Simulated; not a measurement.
# SnGe monolayer under uniaxial strain along a, the zigzag direction, with the width clamped, part 3 of 3

Aim: how do the optical modes of SnGe monolayer shift and split under this strain?

DFT PBEsol, scalar-relativistic, plane waves, PAW; PAW set soft_1.

So far, highest optical mode at the zone centre (no LO-TO term) (cm⁻¹): step 4 (zone-centre response at rest) 235; step 6 (strain 4 %) 224.

### 7. Relaxation of a member: uniaxial strain of -3 % along a, the zigzag direction, with the width clamped

The cell takes a uniaxial strain of -3 % along a, the zigzag direction, with the width clamped. The cell is held, and the atoms relax in it.

The input, input.yaml:

```yaml
crystal:
  lattice:
    - [4.1705570697, 0.0, 0.0]
    - [-2.0852785348, 3.7235137838, 0.0]
    - [0.0, 0.0, 25.3]
  atoms:
    - { symbol: Ge, position: [0.3344281517, 0.6688563034, 0.4104237104] }
    - { symbol: Sn, position: [0.6655718483, 0.3311436966, 0.3800901236] }
  periodic: [true, true, false]
kpoints:
  mp_grid: { grid: [9, 9, 1] }
hamiltonian:
  xc: pbesol
  pseudopotentials: { kind: paw, paw: { folder: soft_1 }, xc_functional: pbe }
scf:
  occupations: { method: gaussian, width: 0.01 }
output:
  forces: true
  stress: true
  eigenvalues: true
relax:
  adjacent_minimum: "off"
  f_tol: 0.001
  max_steps: 60
```

Command:

```
> dft run input.yaml --threads 4 --pin off --max-ram 16384MiB --backend cpu --events-out ev --progress --plain --runs-dir out
```

Numbers of over 12 decimals in the logs are rounded to 6 here.

The program printed:

```text
[...]
Crystal: 2 atoms, lattice volume = 392.887 Å³
Basis set: ecut = 420 eV, 7623 PW (Γ), exchange–correlation on 60×60×360 points (8 copies of the dense FFT grid, shifted against one another)
Bands: 18, of which v1, the nominal top of the filled ones, is band 14 counted from 1 (13 counted from 0)
Symmetry: 2 space group operations
[...]
--- Relaxed structure (4 steps of the walk, 4 accepted, 0 SCFs on fresh bases) ---
  F+E_penalty+E_count = -10202.15712722 eV   max|allowed force component| = 3.695e-4 eV/Å
  cell:  # Å, volume = 392.8869 Å³
    - [4.1705570697, -2.8001548784549286e-11, 0.0]
    - [-2.085278534825, 3.723514, 0.0]
    - [0.0, 0.0, 25.3]
  atoms:
    - { symbol: Ge, position: [0.334999, 0.669999, 0.410642] }
    - { symbol: Sn, position: [0.665001, 0.330001, 0.379872] }
[key lines of the parts left out:]
SCF converged after 4 iterations
Free energy (F): -10202.157127 eV
Fermi energy:    -4.358775 eV
P = ½ c Tr σ = 0.8938 N/m
```

Elapsed: 21 s, on 4 threads of Arm Neoverse V1, shared host; peak memory 0.72 GiB.

Relaxation path:

```csv
step,energy less that of the first step (eV),largest force component (eV/Å)
1,0.0000,0.0870
2,-0.0005,0.0414
3,-0.0006,0.0004
4,-0.0006,0.0004
```

The run keeps the 2 symmetry operations that it works with, so distortions that break them were not tested.

The relaxed structure:

```xyz
2
Lattice="4.1706 0.0000 0.0000 -2.0853 3.7235 0.0000 0.0000 0.0000 25.3000" Properties=species:S:1:pos:R:3
Ge    0.0000    2.4948   10.3892
Sn    2.0853    1.2288    9.6108
```

This step gave:

- gap on the k-mesh: 0.1296 eV
- area per atom: 7.765 Å²

The largest force component left is 0.37 meV/Å.

### 8. Modes of this member: uniaxial strain of -3 % along a, the zigzag direction, with the width clamped

The zone-centre modes follow for uniaxial strain of -3 % along a, the zigzag direction, with the width clamped.

input.yaml, the sections that differ from step 7:

```yaml
crystal:
  lattice:
    - [4.1705570697, 0.0, 0.0]
    - [-2.0852785348, 3.7235137838, 0.0]
    - [0.0, 0.0, 25.3]
  atoms:
    - { symbol: Ge, position: [0.3349994416, 0.6699988831, 0.4106416266] }
    - { symbol: Sn, position: [0.6650005584, 0.3300011169, 0.3798722074] }
  periodic: [true, true, false]
output:
  eigenvalues: true
phonons:
  method: dfpt
# kpoints, hamiltonian, scf: as in step 7
# relax: removed
```

The program printed:

```text
[...]
Crystal: 2 atoms, lattice volume = 392.887 Å³
Basis set: ecut = 420 eV, 7623 PW (Γ), exchange–correlation on 60×60×360 points (8 copies of the dense FFT grid, shifted against one another)
Bands: 18, of which v1, the nominal top of the filled ones, is band 14 counted from 1 (13 counted from 0)
Symmetry: 2 space group operations
k-points: 25 of 81 (time reversal used)
[...]
k-point 2: bands = [... 10 lower, -14.4438, -8.6446, -6.3973, -5.1830, -2.4423, -2.0569, -0.2167, 0.3162]
  k-point 24: bands = [... 10 lower, -13.4490, -10.2787, -6.9857, -5.6566, -3.1049, -0.5368, -0.2331, 0.5670]
[...]
ASR residual: 6.651e-5 → 0.000e0 eV/Å²; symmetrization residual: 1.564e-5 eV/Å²
  ASR residual per site (eV/Å²): 1.54e-5 6.65e-5
  Γ frequencies (cm⁻¹): 0.00 0.00 0.00 146.51 245.00 245.98
[...]
[key lines of the parts left out:]
SCF converged after 13 iterations
Free energy (F): -10202.157127 eV
Fermi energy:    -4.358797 eV
```

Wall time 36 s (4 threads); peak memory 1.2 GiB.

This step gave:

| Item | Value |
| --- | --- |
| sum-rule residual before enforcement | 6.65e-5 eV/Å² |
| highest optical mode at the zone centre (no LO-TO term) | 246.0 cm⁻¹ |
| lowest optical zone-centre mode | 146.5 cm⁻¹ |

Without the LO-TO term. Patterns of degenerate modes are one choice out of their space. The modes at Γ (shares of kinetic energy by element, %):

```csv
mode,frequency (cm⁻¹),symmetry,Ge %,Sn %
1,0.0,acoustic,38,62
2,0.0,acoustic,38,62
3,0.0,acoustic,38,62
4,146.5,A',62,38
5,245.0,A',62,38
6,246.0,A'',62,38
```

The lowest optical mode is real, 147 cm⁻¹, and the highest lies at 246.0 cm⁻¹.

For the highest optical mode at the zone centre (no LO-TO term), step 4 gave 235 cm⁻¹; this run, with strain -3 %, gives 246 cm⁻¹ (+5 %).

### 9. All members side by side

The members are set side by side, also those not shown above.

Energies are extrapolated to zero smearing, and E0 is that at rest; members with a gap under 0.05 eV are left out; the cell is clamped and the atoms are relaxed; all runs use 9×9×1 k points and Gaussian smearing of 0.01 eV. State of the crystal along the series:

```csv
strain (%),E - E0 (meV/atom),gap on mesh (eV)
-3,9.508,0.1296
-2,4.158,0.2262
-1,1.023,0.221
0,0,0.217
1,0.9791,0.2143
2,3.857,0.213
3,8.526,0.171
4,14.88,0.07378
```

Optical modes are counted from below at rest and tracked from member to member by their patterns, and modes that stay within 0.3 cm⁻¹ of each other stand once; labels, where given, are those at rest, then, where named, those of the strained cell; members with a gap under 0.05 eV are left out; the cell is clamped and the atoms are relaxed; all runs use 9×9×1 k points and Gaussian smearing of 0.01 eV. Optical modes along the series:

```csv
strain (%),optical mode 1 A1 to A' (cm⁻¹),optical mode 2 E to A'' single part (cm⁻¹),optical mode 3 E to A' single part (cm⁻¹)
-3,146.5,246,245
-2,145,242.7,241.7
-1,143.7,239.1,238.4
0,142.6,235.2,235.2
1,141.5,231.2,232.2
2,140.7,226.9,229.4
3,139.9,222.5,226.7
4,139.3,217.9,224.2
```

Value and slope at zero strain of a cubic (a lower polynomial where under five rows exist) through the rows within 2 % of rest. Slopes at rest:

```csv
mode,frequency (cm⁻¹),shift per percent of strain (cm⁻¹)
optical mode 1 A1 to A',142.6,-1.09
optical mode 2 E to A'' single part,235.2,-3.97
optical mode 3 E to A' single part,235.2,-3.1
```

### 10. Outcome

* members: 8
* highest optical mode at the zone centre (no LO-TO term), at rest: 235.2 cm⁻¹
* optical mode 1 A1 to A', shift per percent: -1.09 cm⁻¹
* optical mode 2 E to A'' single part, shift per percent: -3.97 cm⁻¹
* optical mode 3 E to A' single part, shift per percent: -3.10 cm⁻¹

The strain lowers the symmetry: the level at 235.2 cm⁻¹ splits, into 217.9 and 224.2 cm⁻¹ at +4 %. The fastest shift in the table of slopes is -4.0 cm⁻¹ for each percent (optical mode 2 E to A'' single part). The width is clamped, so the contraction across the strain that a free sheet shows is left out. At strain (%) 5 the gap on the mesh is under 0.05 eV, where mesh and smearing no longer suit, so this member is left out. These are harmonic frequencies at zero temperature: anharmonic shifts, linewidths and thermal expansion are left out. Spin-orbit coupling is left out, which can matter for the heavy elements here. The starting cell was built on a prototype and not taken from a measurement. The PAW files were made for PBE; the program adapts parts of them to the functional of the run, but their partial waves stay those of PBE, an approximation that was not tested in this session. Only the zone centre was solved, so an instability at another wavevector cannot show here. In a sheet the LO-TO splitting vanishes at the zone centre, so no such term is missing here.

[Logs are printed without paths, hosts, clocks, repeated set-up lines and the standing remarks that a program may print on its own settings, such as how far it seeks lower states.]

[Hosts, paths, dates, database ids (printed as entryN), source tags and the programs' standing remarks are cut or masked in the printed files.]
